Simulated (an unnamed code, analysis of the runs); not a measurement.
# A homologous series of junctions, from (CH2)3 chain with thiolate ends, between Au (111) faces with adatoms

Aim: the decay constant of the conductance with molecular length.

Calculated with the unnamed code; DFT PBE, plane waves, PAW; relaxation of a junction, electrodes held but for their tips, in the first sound run; inputs show where later runs differ.

Report form: the programs' logs are mostly left out.

### Step 1. The structure

The cell holds 85 atoms: 74 Au, 2 S, 3 C and 6 H. Its edges and angles: a = 8.825 Å, b = 8.825 Å, c = 29.326 Å, α = 90.0°, β = 90.0°, γ = 60.0°. Electrodes: Au (111) 3x3 face with an adatom; the apex atoms were set 8.046 Å apart; the free molecule is SCCCS. Regions: lower lead, 37 atoms (37 Au); bridge, 11 atoms (2 S, 3 C and 6 H); upper lead, 37 atoms (37 Au). The structure is stacked along c, and the current runs across the ab planes.

### Step 2. Relaxation of the scattering region, 85 atoms, molecule alkane C3, thiolate ends, units 3

The bridge and the electrodes' tips relax, while 72 atoms stay at the lead's spacing, so that the ends still repeat as a lead.

File input.yaml:

```yaml
crystal:
  lattice:
    - [8.8246926292, 0.0, 0.0]
    - [4.4123463146, 7.6424079975, 0.0]
    - [0.0, 0.0, 29.3259163328]
  atoms:
    - { symbol: Au, position: [0.722222222, 0.722222222, 0.0] }
    - { symbol: Au, position: [0.722222222, 0.055555556, 0.0] }
    - { symbol: Au, position: [0.722222222, 0.388888889, 0.0] }
    - { symbol: Au, position: [0.055555556, 0.722222222, 0.0] }
    - { symbol: Au, position: [0.055555556, 0.055555556, 0.0] }
    - { symbol: Au, position: [0.055555556, 0.388888889, 0.0] }
    - { symbol: Au, position: [0.388888889, 0.722222222, 0.0] }
    - { symbol: Au, position: [0.388888889, 0.055555556, 0.0] }
[... 73 atom lines left out ...]
    - { symbol: Au, position: [0.944444444, 0.277777778, 0.918100526] }
    - { symbol: Au, position: [0.277777778, 0.611111111, 0.918100526] }
    - { symbol: Au, position: [0.277777778, 0.944444444, 0.918100526] }
    - { symbol: Au, position: [0.277777778, 0.277777778, 0.918100526] }
kpoints:
  mp_grid: { grid: [2, 2, 1] }
scf:
  occupations: { method: fermi_dirac, width: 0.1 }
hamiltonian:
  xc: pbe
relax:
  constraints:
    - { sites: [0, 1, 2, 3, 4, 5, 6, 7, 8, 9, 10, 11, 12, 13, 14, 15, 16, 17, 18, 19, 20, 21, 22, 23, 24, 25, 26, 27, 28, 29, 30, 31, 32, 33, 34, 35, 49, 50, 51, 52, 53, 54, 55, 56, 57, 58, 59, 60, 61, 62, 63, 64, 65, 66, 67, 68, 69, 70, 71, 72, 73, 74, 75, 76, 77, 78, 79, 80, 81, 82, 83, 84] }
  f_tol: 0.05
  max_steps: 35
```

Started as:

```bash
dft run input.yaml --threads 16 --pin off --max-ram 61440MiB --backend cuda --events-out ev --progress --plain --runs-dir out --max-vram 78GiB
```

It took 61 s on 1 × NVIDIA GB200 with 16 threads of Arm Neoverse V2, shared host; peak memory 1.8 GiB; 2.9 min of CPU time.

Relaxation path (22 of 33):

```csv
step,energy less that of the first step (eV),largest force component (eV/Å)
1,0.0000,0.6853
3,-0.2347,0.2773
4,-0.2587,0.1055
6,-0.2836,0.1471
7,-0.2927,0.2514
9,-0.3035,0.3357
10,-0.3098,0.2779
12,-0.3171,0.1688
13,-0.3206,0.1398
15,-0.3250,0.1311
16,-0.3270,0.1006
18,-0.3303,0.0839
19,-0.3320,0.0674
21,-0.3345,0.1182
22,-0.3359,0.0415
24,-0.3371,0.0256
25,-0.3376,0.1199
27,-0.3401,0.0300
28,-0.3447,0.0899
30,-0.3517,0.2664
31,-0.3586,0.1362
33,-0.3635,0.0210
```

The atoms that moved most (Å):

| atom | dx | dy | dz | length |
| --- | --- | --- | --- | --- |
| H44 | -1.294 | -2.319 | -0.103 | 2.657 |
| H43 | -1.408 | -1.765 | 0.301 | 2.278 |
| C39 | -1.188 | -1.909 | -0.043 | 2.249 |
| S38 | -1.088 | -1.830 | -0.191 | 2.137 |
| H46 | -1.075 | -1.740 | -0.100 | 2.048 |
| H45 | -0.765 | -1.785 | -0.625 | 2.040 |
| C40 | -0.958 | -1.645 | -0.268 | 1.923 |
| H47 | -0.908 | -1.153 | -0.536 | 1.563 |

Numbers from this step:

```yaml
energy_at_zero_smearing: -975694.4444 eV
```

The largest force component on a free atom ends at 0.021 eV/Å, under the limit of 0.05. The apex atoms end 8.16 Å apart, and their nearest bridge atoms lie at 2.28 Å (Au–S) and 2.27 Å (Au–S).

### Step 3. The open system, 85 atoms, molecule alkane C3, thiolate ends, units 3

This step: DFT PBE, plane waves, PAW; transmission of a junction between electrodes (unnamed code).

The cell is now read as a scatterer between two semi-infinite leads, named by two sites one period apart. The scattering states in its self-consistent potential are matched to the leads' states at each energy. A mesh across the current samples the surface zone of the faces.

input.yaml, as its differences from that of step 2:

```diff
@@ -42,15 +42,15 @@
     - { symbol: Au, position: [0.722222222, 0.722222222, 0.245698422] }
-    - { symbol: Au, position: [0.5, 0.5, 0.321864932] }
-    - { symbol: S, position: [0.45962291, 0.627614169, 0.393512316] }
-    - { symbol: C, position: [0.685133943, 0.497360803, 0.412351187] }
-    - { symbol: C, position: [0.716823718, 0.55073213, 0.459412649] }
-    - { symbol: C, position: [0.620914761, 0.515410522, 0.49762069] }
-    - { symbol: S, position: [0.685307294, 0.55860117, 0.552815062] }
-    - { symbol: H, position: [0.720918907, 0.359329408, 0.412236185] }
[... 16 atom lines left out ...]
+    - { symbol: H, position: [0.4516106212, 0.4478497095, 0.4762142419] }
+    - { symbol: H, position: [0.6077471569, 0.259615929, 0.5068032297] }
+    - { symbol: Au, position: [0.4993071782, 0.5007673589, 0.598249283] }
     - { symbol: Au, position: [0.277777778, 0.277777778, 0.672402104] }
@@ -92,3 +92,3 @@
 kpoints:
-  mp_grid: { grid: [2, 2, 1] }
+  mp_grid: { grid: [4, 4, 1] }
 scf:
@@ -97,6 +97,7 @@
   xc: pbe
-relax:
-  constraints:
-    - { sites: [0, 1, 2, 3, 4, 5, 6, 7, 8, 9, 10, 11, 12, 13, 14, 15, 16, 17, 18, 19, 20, 21, 22, 23, 24, 25, 26, 27, 28, 29, 30, 31, 32, 33, 34, 35, 49, 50, 51, 52, 53, 54, 55, 56, 57, 58, 59, 60, 61, 62, 63, 64, 65, 66, 67, 68, 69, 70, 71, 72, 73, 74, 75, 76, 77, 78, 79, 80, 81, 82, 83, 84] }
-  f_tol: 0.05
-  max_steps: 35
+output:
+  transmission: { leads: [[76, 0]], e_range: [-0.7, 0.7], de: 0.035, kmesh: [4, 4] }
+  dos: { projected: true, e_range: [-5, 4] }
+  write_potential: true
+  write_density: true
+  volumetric_format: npy
```

It took 3.2 min on 1 × NVIDIA GB200 with 16 threads; peak memory 18 GiB.

This step gave:

```yaml
energy_at_zero_smearing: -975696.7353 eV
transmission_at_the_energy_nearest_the_fermi_level_one_spin: 0.08196
step_of_the_lead_s_hamiltonian: 22.8 meV
conductance_of_the_junction: 0.08827 G₀
conductance_of_the_bulk_lead_a_3x3_cell_mean_over_the_mesh: 7.683 G₀
channels_of_the_bulk_lead_one_spin_mean_over_the_mesh: 7.688
```

Table of transmission, one spin by energy, zero at the Fermi level:

```csv
energy (eV),"transmission, one spin"
-0.700,0.182
-0.665,0.268
-0.630,0.417
-0.595,0.652
-0.560,0.889
-0.525,0.96
-0.490,0.912
-0.420,0.882
-0.385,0.929
-0.350,0.980
-0.315,0.957
-0.280,0.814
-0.245,0.62
-0.210,0.452
-0.175,0.333
-0.140,0.246
-0.105,0.185
-0.070,0.141
-0.035,0.106
0.000,0.0820
0.035,0.0644
0.070,0.0516
0.105,0.0423
0.140,0.0351
0.175,0.0291
0.210,0.0234
0.245,0.0215
0.280,0.0209
0.315,0.0232
0.350,0.0353
0.385,0.0484
0.420,0.0201
0.490,0.00858
0.525,0.00732
0.560,0.00650
0.595,0.00589
0.630,0.00539
0.665,0.00490
0.700,0.00462
```

Table of open channels of the lead, one spin by energy, zero at the Fermi level:

energy (eV), open channels of the lead, one spin and a bar from the least value:
```
   -0.700       5.81 
   -0.665       5.81 
   -0.595       5.81 
   -0.560       5.81 
   -0.490       5.81 
   -0.455       5.81 
   -0.420       6.56 ############
   -0.350       6.56 ############
   -0.315       7.31 ########################
   -0.280       7.69 ##############################
   -0.210       7.69 ##############################
   -0.175       7.69 ##############################
   -0.105       7.69 ##############################
   -0.070       7.69 ##############################
   -0.035       7.69 ##############################
    0.000       7.69 ##############################
    0.035       7.69 ##############################
    0.070       7.56 ############################
    0.105       7.69 ##############################
    0.175       7.69 ##############################
    0.210       7.31 ########################
    0.280       7.31 ########################
    0.315       7.31 ########################
    0.350       7.31 ########################
    0.420       7.31 ########################
    0.455       7.31 ########################
    0.490       7.31 ########################
    0.560       7.31 ########################
    0.595       7.31 ########################
    0.665       7.31 ########################
    0.700       7.31 ########################
```

The planar mean of the electrostatic potential energy, less the Fermi level oscillates, so the rows of the table below give means over windows of 1 Å about each position, cut where the curve ends. Its maxima inside the range that stand out by 2 % of the span (Å: eV): 1.2: 0.905, 3.7: 0.854, 5.9: 0.528, 10.4: 4.49, 16.6: 4.61, 21.0: 0.909, 23.3: 0.931, 25.8: 0.780, 28.0: 0.628. Its minima: 2.5: -16.0, 4.7: -16.0, 7.2: -16.0, 11.7: 2.85, 19.6: -15.9, 22.1: -16.2, 24.5: -16.2, 27.0: -16.2.

Table of planar mean of the electrostatic potential energy, less the Fermi level by z; means over each step:

| z (Å) | planar mean of the electrostatic potential energy, less the Fermi level (eV) |
| --- | --- |
| 0 | -13.8 |
| 1 | -2.68 |
| 2 | -10.8 |
| 3 | -7.84 |
| 4 | -4.84 |
| 5 | -13.1 |
| 6 | -1.76 |
| 7 | -12.8 |
| 8 | -4.04 |
| 9 | 2.89 |
| 10 | 3.71 |
| 11 | 3.59 |
| 12 | 3.08 |
| 13 | 3.50 |
| 14 | 3.55 |
| 15 | 3.57 |
| 16 | 4.08 |
| 17 | 3.69 |
| 18 | 2.88 |
| 19 | -5.32 |
| 20 | -12.2 |
| 21 | -1.80 |
| 22 | -13.6 |
| 23 | -3.77 |
| 24 | -9.09 |
| 25 | -9.81 |
| 26 | -3.35 |
| 27 | -13.7 |
| 28 | -2.00 |
| 29 | -9.98 |

By hand: the program gives 1.0141 × 10^13 S/m² over the cell's cross-section of 67.44 Å² = 6.744 × 10^-19 m², so one cell conducts 6.839 × 10^-6 S. Divided by G0 = 2e²/h = 7.748 × 10^-5 S this is 0.0883 G0, a resistance of 146 kΩ.

The conductance is 0.0883 G₀. The value hangs on where a semilocal functional puts the molecule's levels, which is known only roughly. This chain holds gauche bonds, so it is not the stretched conformer. The lead's Hamiltonian steps by 22.8 meV, which the program lets pass, though it counts in the error estimate. The largest term of the program's error estimate is 47 %, from the steps of its leads' Hamiltonians or their offsets.

### Step 4. Conductance and thermopower from T(E), 85 atoms

This step: Landauer integrals over the computed T(E), interpolated linearly between its energies (analysis of the runs above).

Conductance and thermopower are moments of T(E) over the thermal window; sliding the window along E stands for a gate that leaves T(E) rigid.

Numbers from this step:

```
conductance at 300 K, interpolated from T(E) : 0.08898 G₀
thermopower at 300 K                         : 55.75 μV/K
Lorenz number over L0                        : 1.119
```

T(E) held rigid; rough near sharp steps of T(E). Conductance at 300 K against shift of the leads' level:

| shift of the leads' level (eV) | conductance at 300 K (G₀) |
| --- | --- |
| -0.350 | 0.923 |
| -0.300 | 0.839 |
| -0.250 | 0.649 |
| -0.200 | 0.447 |
| -0.150 | 0.294 |
| -0.100 | 0.195 |
| -0.050 | 0.130 |
| 0.000 | 0.0890 |
| 0.050 | 0.0627 |
| 0.100 | 0.0459 |
| 0.150 | 0.0346 |
| 0.200 | 0.027 |
| 0.250 | 0.0236 |
| 0.300 | 0.0255 |
| 0.350 | 0.0316 |

T(E) held rigid; rough near sharp steps of T(E). Table of thermopower at 300 K by shift of the leads' level:

```
shift of the leads' level (eV)  thermopower at 300 K (μV/K)
                        -0.350                         5.38
                        -0.300                         24.2
                        -0.250                         44.7
                        -0.200                         57.9
                        -0.150                         62.3
                        -0.100                         61.6
                        -0.050                         59.5
                         0.000                         55.8
                         0.050                         50.4
                         0.100                         44.8
                         0.150                         40.0
                         0.200                         30.4
                         0.250                         5.51
                         0.300                        -22.8
                         0.350                        -12.3
```

The two levels move by half the bias each and T(E) is held rigid. Table of current from the zero-bias T(E) by bias:

```
bias (V)  current from the zero-bias T(E) (μA)
   0.000                                     0
   0.100                                 0.709
   0.200                                  1.54
   0.300                                  2.62
   0.400                                  4.16
   0.500                                  6.37
   0.600                                  9.37
   0.700                                  12.9
   0.800                                  16.6
```

By hand, Mott's formula: S = −(π²k²T/3e) d ln T/dE, and π²k²T/3e = 7.33 μV/K × eV at 300 K. The computed T is 0.141 at -0.070 eV and 0.0516 at +0.070 eV, so d ln T/dE ≈ -7.17 per eV and S ≈ 52.6 μV/K, against 55.8 from the integrals.

The thermopower is 55.8 μV/K. The Lorenz ratio is 1.12, where the Wiedemann-Franz law gives 1. These values rest on a semilocal level alignment and on the mesh across the current. Moving the level by up to 0.1 eV either way gives 45 to 62 μV/K.

### Step 5. Relaxing the junction, 91 atoms, molecule alkane C5, thiolate ends, units 5

This step: DFT PBE, plane waves, PAW; relaxation of a junction, electrodes held but for their tips (unnamed code).

System of this step: (CH2)5 chain with thiolate ends, between Au (111) faces with adatoms. The cell holds 91 atoms: 74 Au, 2 S, 5 C and 10 H. Its edges and angles: a = 8.825 Å, b = 8.825 Å, c = 31.819 Å, α = 90.0°, β = 90.0°, γ = 60.0°. Electrodes: Au (111) 3x3 face with an adatom; the apex atoms were set 10.540 Å apart; the free molecule is SCCCCCS. Regions: lower lead, 37 atoms (37 Au); bridge, 17 atoms (2 S, 5 C and 10 H); upper lead, 37 atoms (37 Au). The structure is stacked along c, and the current runs across the ab planes.

File input.yaml:

```yaml
crystal:
  lattice:
    - [8.8246926292, 0.0, 0.0]
    - [4.4123463146, 7.6424079975, 0.0]
    - [0.0, 0.0, 31.8192862502]
  atoms:
    - { symbol: Au, position: [0.722222222, 0.722222222, 0.0] }
    - { symbol: Au, position: [0.722222222, 0.055555556, 0.0] }
    - { symbol: Au, position: [0.722222222, 0.388888889, 0.0] }
    - { symbol: Au, position: [0.055555556, 0.722222222, 0.0] }
    - { symbol: Au, position: [0.055555556, 0.055555556, 0.0] }
    - { symbol: Au, position: [0.055555556, 0.388888889, 0.0] }
    - { symbol: Au, position: [0.388888889, 0.722222222, 0.0] }
    - { symbol: Au, position: [0.388888889, 0.055555556, 0.0] }
    - { symbol: Au, position: [0.388888889, 0.388888889, 0.0] }
    - { symbol: Au, position: [0.833333333, 0.833333333, 0.075481804] }
    - { symbol: Au, position: [0.833333333, 0.166666667, 0.075481804] }
    - { symbol: Au, position: [0.833333333, 0.5, 0.075481804] }
    - { symbol: Au, position: [0.166666667, 0.833333333, 0.075481804] }
    - { symbol: Au, position: [0.166666667, 0.166666667, 0.075481804] }
    - { symbol: Au, position: [0.166666667, 0.5, 0.075481804] }
    - { symbol: Au, position: [0.5, 0.833333333, 0.075481804] }
    - { symbol: Au, position: [0.5, 0.166666667, 0.075481804] }
    - { symbol: Au, position: [0.5, 0.5, 0.075481804] }
    - { symbol: Au, position: [0.944444444, 0.944444444, 0.150963607] }
    - { symbol: Au, position: [0.944444444, 0.277777778, 0.150963607] }
    - { symbol: Au, position: [0.944444444, 0.611111111, 0.150963607] }
    - { symbol: Au, position: [0.277777778, 0.944444444, 0.150963607] }
    - { symbol: Au, position: [0.277777778, 0.277777778, 0.150963607] }
    - { symbol: Au, position: [0.277777778, 0.611111111, 0.150963607] }
    - { symbol: Au, position: [0.611111111, 0.944444444, 0.150963607] }
    - { symbol: Au, position: [0.611111111, 0.277777778, 0.150963607] }
    - { symbol: Au, position: [0.611111111, 0.611111111, 0.150963607] }
    - { symbol: Au, position: [0.055555556, 0.055555556, 0.226445411] }
    - { symbol: Au, position: [0.055555556, 0.388888889, 0.226445411] }
    - { symbol: Au, position: [0.055555556, 0.722222222, 0.226445411] }
[... 55 atom lines left out ...]
    - { symbol: Au, position: [0.944444444, 0.611111111, 0.924518196] }
    - { symbol: Au, position: [0.944444444, 0.944444444, 0.924518196] }
    - { symbol: Au, position: [0.944444444, 0.277777778, 0.924518196] }
    - { symbol: Au, position: [0.277777778, 0.611111111, 0.924518196] }
    - { symbol: Au, position: [0.277777778, 0.944444444, 0.924518196] }
    - { symbol: Au, position: [0.277777778, 0.277777778, 0.924518196] }
kpoints:
  mp_grid: { grid: [2, 2, 1] }
scf:
  occupations: { method: fermi_dirac, width: 0.1 }
hamiltonian:
  xc: pbe
relax:
  constraints:
    - { sites: [0, 1, 2, 3, 4, 5, 6, 7, 8, 9, 10, 11, 12, 13, 14, 15, 16, 17, 18, 19, 20, 21, 22, 23, 24, 25, 26, 27, 28, 29, 30, 31, 32, 33, 34, 35, 55, 56, 57, 58, 59, 60, 61, 62, 63, 64, 65, 66, 67, 68, 69, 70, 71, 72, 73, 74, 75, 76, 77, 78, 79, 80, 81, 82, 83, 84, 85, 86, 87, 88, 89, 90] }
  f_tol: 0.05
  max_steps: 35
```

Wall time 66 s (1 × NVIDIA GB200 with 16 threads); peak memory 1.9 GiB.

The steps of the relaxation (22 of 32):

```
step  energy less that of the first step (eV)  largest force component (eV/Å)
   1                                   0.0000                          0.6684
   2                                  -0.1172                          1.0704
   4                                  -0.2703                          0.3123
   5                                  -0.2895                          0.1327
   7                                  -0.3177                          0.2029
   8                                  -0.3273                          0.3351
  10                                  -0.3509                          0.2531
  11                                  -0.3577                          0.2614
  13                                  -0.3701                          0.0743
  14                                  -0.3748                          0.1004
  16                                  -0.3788                          0.0696
  17                                  -0.3804                          0.0561
  19                                  -0.3818                          0.0546
  20                                  -0.3825                          0.0378
  22                                  -0.3834                          0.0373
  23                                  -0.3840                          0.0488
  25                                  -0.3856                          0.0673
  26                                  -0.3864                          0.0696
  28                                  -0.3885                          0.1028
  29                                  -0.3895                          0.0764
  31                                  -0.3924                          0.0413
  32                                  -0.3924                          0.0413
```

The atoms that moved most (Å):

```
atom     dx     dy      dz  length
 H50  0.491  1.716   0.347   1.819
 H52  0.449  1.715   0.151   1.779
 H51  0.200  1.654   0.043   1.667
 C42  0.347  1.587   0.098   1.627
 H46  0.828  1.282   0.550   1.623
 H49  0.207  1.519  -0.134   1.539
 C41  0.386  1.482   0.118   1.536
 H53  0.396  1.396   0.142   1.459
```

The largest force component on a free atom ends at 0.041 eV/Å, under the limit of 0.05. The apex atoms end 10.66 Å apart, and their nearest bridge atoms lie at 2.27 Å (Au–S) and 2.26 Å (Au–S).

[end of part 1 of 2]

[Logs are printed without paths, hosts, clocks, repeated set-up lines and the standing remarks that a program may print on its own settings, such as how far it seeks lower states.]

[Hosts, paths, dates, database ids (printed as entryN), source tags and the programs' standing remarks are cut or masked in the printed files.]
